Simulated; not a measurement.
Computed results, one entry a study.

```xyz
3
Lattice="3.000 0.000 0.000 -1.500 2.598 0.000 0.000 0.000 28.800" Properties=species:S:1:pos:R:3 subject="MoSO (2H monolayer (Janus)): band gap by G0W0 on HSE06" method="G0W0 on HSE06, plane waves, PAW; PAW set soft_1 (and 1 further level or step)" program="unnamed code" settings_of_one_run="cutoff 420 eV, 6×6×1 k-mesh, PAW set soft 1, empty bands 202, screening cutoff 54 eV, screening contour deformation, QP bands (v2, c2)" cost="2 runs, 2.7 min in all on 4 threads of Arm Neoverse V2, shared host (the runs of this entry)" notes="In doubt: masses and optical values from hybrid runs of this build are listed as unsure (in some of the runs), which bears on the screening that GW takes from such a start. Values taken over the cell’s volume include its vacuum. The program’s warnings: metallic iterate. The structure was relaxed with PBE. Limits: coarse mesh for a sheet; no spin-orbit coupling. Bands and cutoff are finite, so the gap is not at the basis limit. The miss can reach some tenths of an eV and take either sign; the mesh is an error of its own. The mesh in the plane is coarse for a sheet; gap and any exciton binding can still move on denser ones." hse06_gap="1.63 eV, indirect" g0w0_gap_on_the_mesh="2.11 eV, from k = Γ to k = (0.333, 0.333, 0.000)" gw_settings="6×6×1 mesh, 202 empty bands, screening to 54 eV, PAW set soft_1 files" known_limits="not at the basis limit; coarse mesh for a sheet; no spin-orbit coupling"
Mo    0.000    1.732   14.640
O     1.500    0.866   15.789
S     1.500    0.866   13.011
```

[Paths, hosts, dates, memory and timing lines, banners, echoed tables and standing remarks are left out of the program output.]

[Logs are printed without paths, hosts, clocks, repeated set-up lines and the standing remarks that a program may print on its own settings, such as how far it seeks lower states.]

[Runs of the session that timed out or met a known fault of the program may be left out.]

[Cells called generated may have been cut or substituted from an entry of the Crystallography Open Database or the Materials Project.]

[Hosts, paths, dates, database ids (printed as entryN), source tags and the programs' standing remarks are cut or masked in the printed files.]
